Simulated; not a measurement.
# 1T-TiSSe monolayer in a perpendicular field

What dipole does a perpendicular field induce in the 1T-TiSSe monolayer? A positive field points along +c.

Program: an electronic-structure code. Level of theory: plane-wave DFT, PBE-D3(BJ), built-in PAW. Results are calculated unless marked as measured.

Report form: the programs' logs are mostly left out.

## (1) Starting point

The cell holds 3 atoms: 1 Se, 1 Ti and 1 S. Its edges and angles: a = 3.475 Å, b = 3.475 Å, c = 37.555 Å, α = 90.0°, β = 90.0°, γ = 120.0°. Vacuum lies along c.

As a file:

```cif
data_structure
_symmetry_space_group_name_H-M 'P 1'
_symmetry_Int_Tables_number 1
_cell_length_a 3.4750
_cell_length_b 3.4750
_cell_length_c 37.5548
_cell_angle_alpha 90.000
_cell_angle_beta 90.000
_cell_angle_gamma 120.000
_cell_volume 392.74
loop_
_atom_site_label
_atom_site_type_symbol
_atom_site_fract_x
_atom_site_fract_y
_atom_site_fract_z
_atom_site_occupancy
Se1 Se 0.66667 0.33333 0.45667 1
Ti2 Ti 0.00000 0.00000 0.50317 1
S3 S 0.33333 0.66667 0.54333 1
```

## (2) Relaxation

The starting cell is a guess, so the in-plane lattice and the atoms are relaxed first, with the slab cut off from its images along the normal.

Input file input.yaml:

```yaml
crystal:
  lattice:
    - [3.475, 0.0, 0.0]
    - [-1.7375, 3.0094382782, 0.0]
    - [0.0, 0.0, 37.5548114519]
  atoms:
    - { symbol: Se, position: [0.6666666667, 0.3333333333, 0.4566658528] }
    - { symbol: Ti, position: [0.0, 0.0, 0.5031721987] }
    - { symbol: S, position: [0.3333333333, 0.6666666667, 0.5433341472] }
  periodic: [true, true, false]
kpoints:
  mp_grid: { grid: [12, 12, 1] }
hamiltonian:
  xc: pbe
  dispersion: d3bj
scf:
  occupations: { method: fermi_dirac, width: 0.05 }
  convergence: { dr2_threshold: 1.0e-09 }
relax:
  f_tol: 0.004
  max_steps: 90
  cell: {}
output:
  write_potential: true
  write_density: true
  volumetric_format: npy
```

The run is started by

```bash
dft run input.yaml --threads 2 --pin off --max-ram 3072MiB --backend cpu --events-out ev --progress --plain --runs-dir out
```

The job ended after 46 s (2 threads of Arm Neoverse V2, shared host; peak memory 0.61 GiB; 91 s of CPU time).

Relaxation path:

```tsv
step	energy less that of the first step (eV)	largest force component (eV/Å)	volume (Å³)
1	0.0000	1.6810	392.74
2	-0.2170	0.8108	389.63
3	-0.2289	0.6423	389.62
4	-0.2544	0.0300	385.11
5	-0.2551	0.0169	383.13
6	-0.2551	0.0008	382.36
7*	-0.2550	0.0008	382.36
```

Relaxation steps marked * repeat the geometry before them on a plane-wave basis chosen anew for their cell, so energy and pressure can jump there.

The run keeps the 6 symmetry operations that it works with, so distortions that break them were not tested.

```tsv
cell as run	before	after	change
a (Å)	3.475	3.429	-1.3 %
b (Å)	3.475	3.429	-1.3 %
```

The atoms that moved most (Å, along periodic axes as changes of fractional coordinates times the final cell, across vacuum about the mean position):

```tsv
atom	dx	dy	dz	length
S3	0.000	0.000	-0.141	0.141
Se1	0.000	0.000	0.126	0.126
Ti2	0.000	0.000	0.014	0.014
```

The relaxed structure:

```xyz
3
Lattice="3.4288 0.0000 0.0000 -1.7144 2.9694 0.0000 0.0000 0.0000 37.5548" Properties=species:S:1:pos:R:3
Se    1.7144    0.9898   17.2764
Ti    0.0000    0.0000   18.9110
S     0.0000    1.9796   20.2639
```

Numbers from this step:

| Quantity | Value |
| --- | --- |
| energy at zero smearing | -8875.3284 eV |

The lattice constant a goes from 3.475 to 3.429 Å.

## (3) Atoms held, field 0

A sawtooth potential applies the field, turning back in the middle of the vacuum. With the dipole correction the typed value is the field outside the slab. The induced dipole is small, so the SCF threshold is tight.

The cell differs from the one that the last finished run ended in (c 37.555 → 20.988 Å).

Input file input.yaml:

```yaml
crystal:
  lattice:
    - [3.4287806123, 0.0, 0.0]
    - [-1.7143903062, 2.9694111143, 0.0]
    - [0.0, 0.0, 20.9875600358]
  atoms:
    - { symbol: Se, position: [0.6666666667, 0.3333333333, 0.4288254559] }
    - { symbol: Ti, position: [0.0, 0.0, 0.5067119052] }
    - { symbol: S, position: [0.3333333333, 0.6666666667, 0.5711745441] }
kpoints:
  mp_grid: { grid: [18, 18, 1] }
  band_path:
    path: [[0, 0, 0], [0.5, 0, 0], [0.33333333, 0.33333333, 0], [0, 0, 0]]
    npoints: 16
hamiltonian:
  xc: pbe
  dispersion: d3bj
scf:
  occupations: { method: fermi_dirac, width: 0.02585 }
  convergence: { dr2_threshold: 1.0e-10 }
efield:
  axis: 3
  dipole_correction: true
  ramp_position: 0.97
  ramp_width: 0.06
  amplitude: 0
output:
  dos: { projected: true, e_range: [-6, 5] }
  write_potential: true
  write_density: true
  volumetric_format: npy
  elf: true
```

The job ended after 11 s (2 threads; peak memory 0.52 GiB; 22 s of CPU time).

Numbers from this step:

```yaml
energy_at_zero_smearing: -8875.3282 eV
work_function_upper_face: 5.438 eV
work_function_lower_face: 5.347 eV
dipole_along_the_normal: -0.005150 e·Å
step_between_the_vacuum_levels: 0.09153 eV
```

Running mean over a fixed 2.8 Å (it still follows the layers) of the planar mean; the ramp of the sawtooth is left out. Table of electron's electrostatic potential energy less the Fermi level by z:

z (Å), electron's electrostatic potential energy less the Fermi level (eV) and a bar from the least value:
```
     2.91       5.35 ##############################
     3.35       5.35 ##############################
     3.79       5.35 ##############################
     4.08       5.35 ##############################
     4.52       5.35 ##############################
     4.96       5.34 ##############################
     5.39       5.34 ##############################
     5.83       5.32 ##############################
     6.12       5.28 ##############################
     6.56       5.10 #############################
     7.00       4.40 ############################
     7.43       3.12 ########################
     7.87       1.65 #####################
     8.31       0.11 #################
     8.60      -0.93 ###############
     9.04      -2.81 ##########
     9.47      -4.82 #####
     9.91      -5.96 ##
    10.35      -6.57 #
    10.64      -6.87 
    11.08      -6.99 
    11.51      -6.15 ##
    11.95      -4.22 #######
    12.39      -1.98 ############
    12.68      -0.63 ###############
    13.12       1.36 ####################
    13.55       3.27 #########################
    13.99       4.73 ############################
    14.43       5.27 ##############################
    14.87       5.40 ##############################
    15.16       5.42 ##############################
    15.59       5.43 ##############################
    16.03       5.44 ##############################
    16.47       5.44 ##############################
    16.91       5.44 ##############################
    17.20       5.44 ##############################
    17.64       5.44 ##############################
    18.07       5.44 ##############################
```

The density of states has structure finer than the step of the table below, so its rows give means over 0.2 eV, whole bins alone (the curve runs from -6 to 1.99 eV). Peaks (eV: height): -4.21: 16.6, -3.85: 7.74, -2.83: 12.9, -2.64: 10.8, 0.64: 7.48, 1.47: 28.2, 1.75: 16.7.

Table of density of states by energy, zero at the Fermi level; means over each step:

```tsv
energy (eV)	density of states (states/eV a cell)
-5.6	0
-5.4	0.0778
-5.2	0.962
-5.0	1.06
-4.8	1.38
-4.6	2.21
-4.4	1.72
-4.2	6.29
-4.0	2.01
-3.8	2.71
-3.6	0.812
-3.4	1.02
-3.2	3.92
-3.0	3.83
-2.8	5.93
-2.6	4.52
-2.4	1.57
-2.2	2.10
-2.0	3.03
-1.8	2.44
-1.6	2.40
-1.4	2.64
-1.2	3.14
-1.0	1.31
-0.8	0.747
-0.6	0.514
-0.4	0.377
-0.2	0.284
0.0	0.777
0.2	1.53
0.4	1.91
0.6	3.79
0.8	1.53
1.0	1.32
1.2	2.04
1.4	9.10
1.6	4.21
1.8	5.58
```

Projected DOS per atom over height of the atomic layer and energy from the Fermi level. Layers: Se Ti S from below.

Values in states/eV, 22 rows by 3 columns, each cell a mean:
```
0.31 3.23 0.18
0.74 4.75 0.42
0.30 1.15 0.19
0.24 2.05 0.24
0.16 1.48 0.23
0.11 0.58 0.12
0.14 0.15 0.06
0.31 0.24 0.11
1.27 0.39 0.53
1.41 0.38 0.79
1.42 0.41 0.70
1.33 0.41 0.62
0.64 1.16 1.56
1.28 1.46 2.19
0.81 0.70 1.14
0.26 0.30 0.56
1.35 0.67 1.32
1.18 0.66 1.54
0.40 0.48 0.88
0.28 0.30 0.43
0.03 0.03 0.04
0.00 0.00 0.00
```
Columns: height of the atomic layer (Å) from 9 to 12.0 (not evenly spaced); rows upwards: energy from the Fermi level (eV) from -5.96 to 1.96.

The electronic bands at the labelled points (eV, zero at the Fermi level):

```tsv
point	band 14	band 15	band 16	band 17	band 18	band 19	band 20	band 21
Γ	-2.67	-1.68	0.41	0.41	0.45	0.45	0.96	3.59
halfway	-2.83	-2.60	-1.26	-0.90	0.30	1.49	1.56	2.80
M	-2.95	-2.75	-2.06	-1.11	-0.04	1.46	1.84	3.49
halfway	-3.12	-2.82	-2.29	-2.12	0.67	1.52	1.69	2.91
K	-4.09	-2.85	-2.54	-2.40	1.17	1.43	1.53	2.94
halfway	-3.18	-2.62	-1.76	-1.22	0.68	1.23	1.77	2.71
Γ	-2.67	-1.68	0.41	0.41	0.45	0.45	0.96	3.59
```

ELF in the ca plane at fractional y = 0.000, with atoms of Ti within 0.2 Å of it. It is the smooth field of the valence electrons, not physical close to the nuclei.

Values, 5 rows by 16 columns, each cell a mean:
```
0.00 0.00 0.00 0.00 0.04 0.20 0.24 0.49 0.24 0.15 0.02 0.00 0.00 0.00 0.00 0.00
0.00 0.00 0.00 0.03 0.28 0.62 0.53 0.18 0.56 0.59 0.16 0.01 0.00 0.00 0.00 0.00
0.00 0.00 0.00 0.05 0.45 0.73 0.66 0.30 0.73 0.73 0.27 0.01 0.00 0.00 0.00 0.00
0.00 0.00 0.00 0.02 0.19 0.52 0.44 0.25 0.43 0.47 0.10 0.00 0.00 0.00 0.00 0.00
0.00 0.00 0.00 0.00 0.02 0.13 0.21 0.42 0.23 0.09 0.01 0.00 0.00 0.00 0.00 0.00
```
Columns run along c (16.0 Å, from fractional 0.16 to 0.92 of the cell), rows up along a (3.4 Å). Atoms in or near the plane, at fractional coordinates: Ti at (0.51, 0.00).

Electrostatic potential energy in the ca plane at fractional y = 0.000, with atoms of Ti within 0.2 Å of it. With pseudopotentials it is smooth inside the atoms' cores, unlike the true potential.

Ten even steps from '0' (-29 eV) to '9' (4 eV), each cell a mean:
```
99999999999999998720000589999999999999999999
99999999999999998751003789999999999999999999
99999999999999888876567788999999999999999999
99999999999999866788888778899999999999999999
99999999999999865788888777899999999999999999
99999999999999877787777778999999999999999999
99999999999999988874236789999999999999999999
99999999999999998730001689999999999999999999
99999999999999998720000589999999999999999999
```
Columns run along c (16.0 Å, from fractional 0.16 to 0.92 of the cell; values clipped at the 3rd and 97th percentile), rows up along a (3.4 Å). Atoms in or near the plane, at fractional coordinates: Ti at (0.51, 0.00).

Valence density in the ca plane at fractional y = 0.000, with atoms of Ti within 0.2 Å of it. It is the smooth field of the valence electrons, not physical close to the nuclei.

Ten steps, logarithmic in the rise over the least value, from '0' (0.00 × 1e0 e/Å³) to '9' (9.55 × 1e0 e/Å³), each cell a mean:
```
00000000000000011258996311000000000000000000
00000000000000112235764221100000000000000000
00000000000001223322333332100000000000000000
00000000000001233322223333210000000000000000
00000000000001233332223333210000000000000000
00000000000001233322223332210000000000000000
00000000000001122233443222100000000000000000
00000000000000112247885211000000000000000000
00000000000000011258997311000000000000000000
```
Columns run along c (16.0 Å, from fractional 0.16 to 0.92 of the cell), rows up along a (3.4 Å). Atoms in or near the plane, at fractional coordinates: Ti at (0.51, 0.00).

The work function of the upper face is 5.44 eV.

## (4) Single point, field 0.1 V/Å

Changes to input.yaml since step 3:

```diff
@@ -25,5 +25,4 @@
   ramp_width: 0.06
-  amplitude: 0
+  amplitude: 0.1
 output:
-  dos: { projected: true, e_range: [-6, 5] }
   write_potential: true
@@ -31,2 +30 @@
   volumetric_format: npy
-  elf: true
```

Run time: 12 s. Hardware: 2 threads; peak memory 0.5 GiB.

The dipole is 0.0234 e·Å, 0.0286 e·Å from its value without field.

## (5) Atoms held, field -0.1 V/Å

Changes to input.yaml since step 4:

```diff
@@ -25,3 +25,3 @@
   ramp_width: 0.06
-  amplitude: 0.1
+  amplitude: -0.1
 output:
```

The job ended after 12 s (2 threads; peak memory 0.5 GiB; 23 s of CPU time).

The dipole is -0.0337 e·Å, -0.0286 e·Å from its value without field.

## (6) Response, atoms held

This step: plane-wave DFT, PBE-D3(BJ), built-in PAW; response to a field along the normal, atoms held.

The dipoles give the slope, and the difference of two potentials shows where the field is screened.

This step gave:

* equivalent conductor thickness p/(ε₀AE): 5.077 Å
* distance between the outer atoms: 2.988 Å

Table of dipole of the cell by applied field:

```tsv
applied field (V/Å)	dipole of the cell (e·Å)
-0.1000	-0.0337
0.0000	-0.00515
0.1000	0.0234
```

Local field over the applied field, running mean. From the potentials at -0.1 and 0.1 V/Å; running mean over 2.5 Å. The local field over applied field by z:

```tsv
z (Å)	local field over applied field
4.5	0.999
5.0	0.996
5.5	0.987
6.0	0.964
6.5	0.908
7.0	0.795
7.5	0.632
8.0	0.454
8.5	0.278
9.0	0.137
9.5	0.0632
10.0	0.0367
10.5	0.0296
11.0	0.0451
11.5	0.0862
12.0	0.178
12.5	0.327
13.0	0.505
13.5	0.684
14.0	0.840
14.5	0.935
15.0	0.977
15.5	0.993
16.0	0.998
16.5	0.999
```

Electrons, planar mean, per unit field. Induced electron density against z:

```tsv
z (Å)	induced electron density (e/Å³ per V/Å)
4.08	2.1e-6
4.37	4.1e-6
4.81	1.1e-5
5.10	2.2e-5
5.54	6.1e-5
5.83	1.1e-4
6.12	2.1e-4
6.56	5.2e-4
6.85	9.0e-4
7.14	0.00151
7.58	0.00285
7.87	0.00360
8.31	0.00277
8.60	0.00137
8.89	7.7e-4
9.33	7.9e-4
9.62	4.2e-4
9.91	-5.8e-4
10.35	-6.6e-4
10.64	2.6e-4
11.08	4.7e-4
11.37	-6.8e-5
11.66	-6.3e-4
12.10	-6.2e-4
12.39	-0.00201
12.68	-0.00358
13.12	-0.00350
13.41	-0.00247
13.85	-0.00116
14.14	-6.5e-4
14.43	-3.5e-4
14.87	-1.3e-4
15.16	-6.7e-5
15.45	-3.4e-5
15.89	-1.1e-5
16.18	-5.6e-6
16.62	-1.9e-6
16.91	-9.5e-7
```

By hand: between -0.1 and 0.1 V/Å the dipole changes by 0.05713 e·Å, a slope of 0.2857 e·Å²/V. A perfect conductor of thickness t has p = ε₀AEt, so t = 180.95 × 0.2857 / 10.181 = 5.08 Å (e/ε₀ = 180.95 V·Å, A in Å²).

The induced dipole is that of a conductor 5.08 Å thick.

## (7) Summary of results

* gap without field: none
* work function, upper face: 5.44 eV
* step between the vacuum levels: 0.0915 eV
* equivalent conductor thickness, atoms held: 5.08 Å

What this shows: The induced dipole equals that of a perfect conductor 5.08 Å thick, while the outer atoms lie 2.99 Å apart. The two faces differ: the vacuum level above lies 0.09 eV higher than the one below. There is no gap over 0.03 eV, with or without the field. The main runs have no spin polarisation; a magnetic state could lie lower and would change these results. Spin-orbit coupling is left out.

[Logs are printed without paths, hosts, clocks, repeated set-up lines and the standing remarks that a program may print on its own settings, such as how far it seeks lower states.]

[Hosts, paths, dates, database ids (printed as entryN), source tags and the programs' standing remarks are cut or masked in the printed files.]

[Maps of the electrostatic potential energy from the program leave out the sawtooth potential of an applied field or a dipole correction, so their vacuum need not be flat; planar profiles and work functions include it.]

[The density of states shown here was stored with 400 of the rows of the run's finer table, so its peaks can read low, often by over a quarter, or be missed, and its means over a window can be off by a tenth or more.]
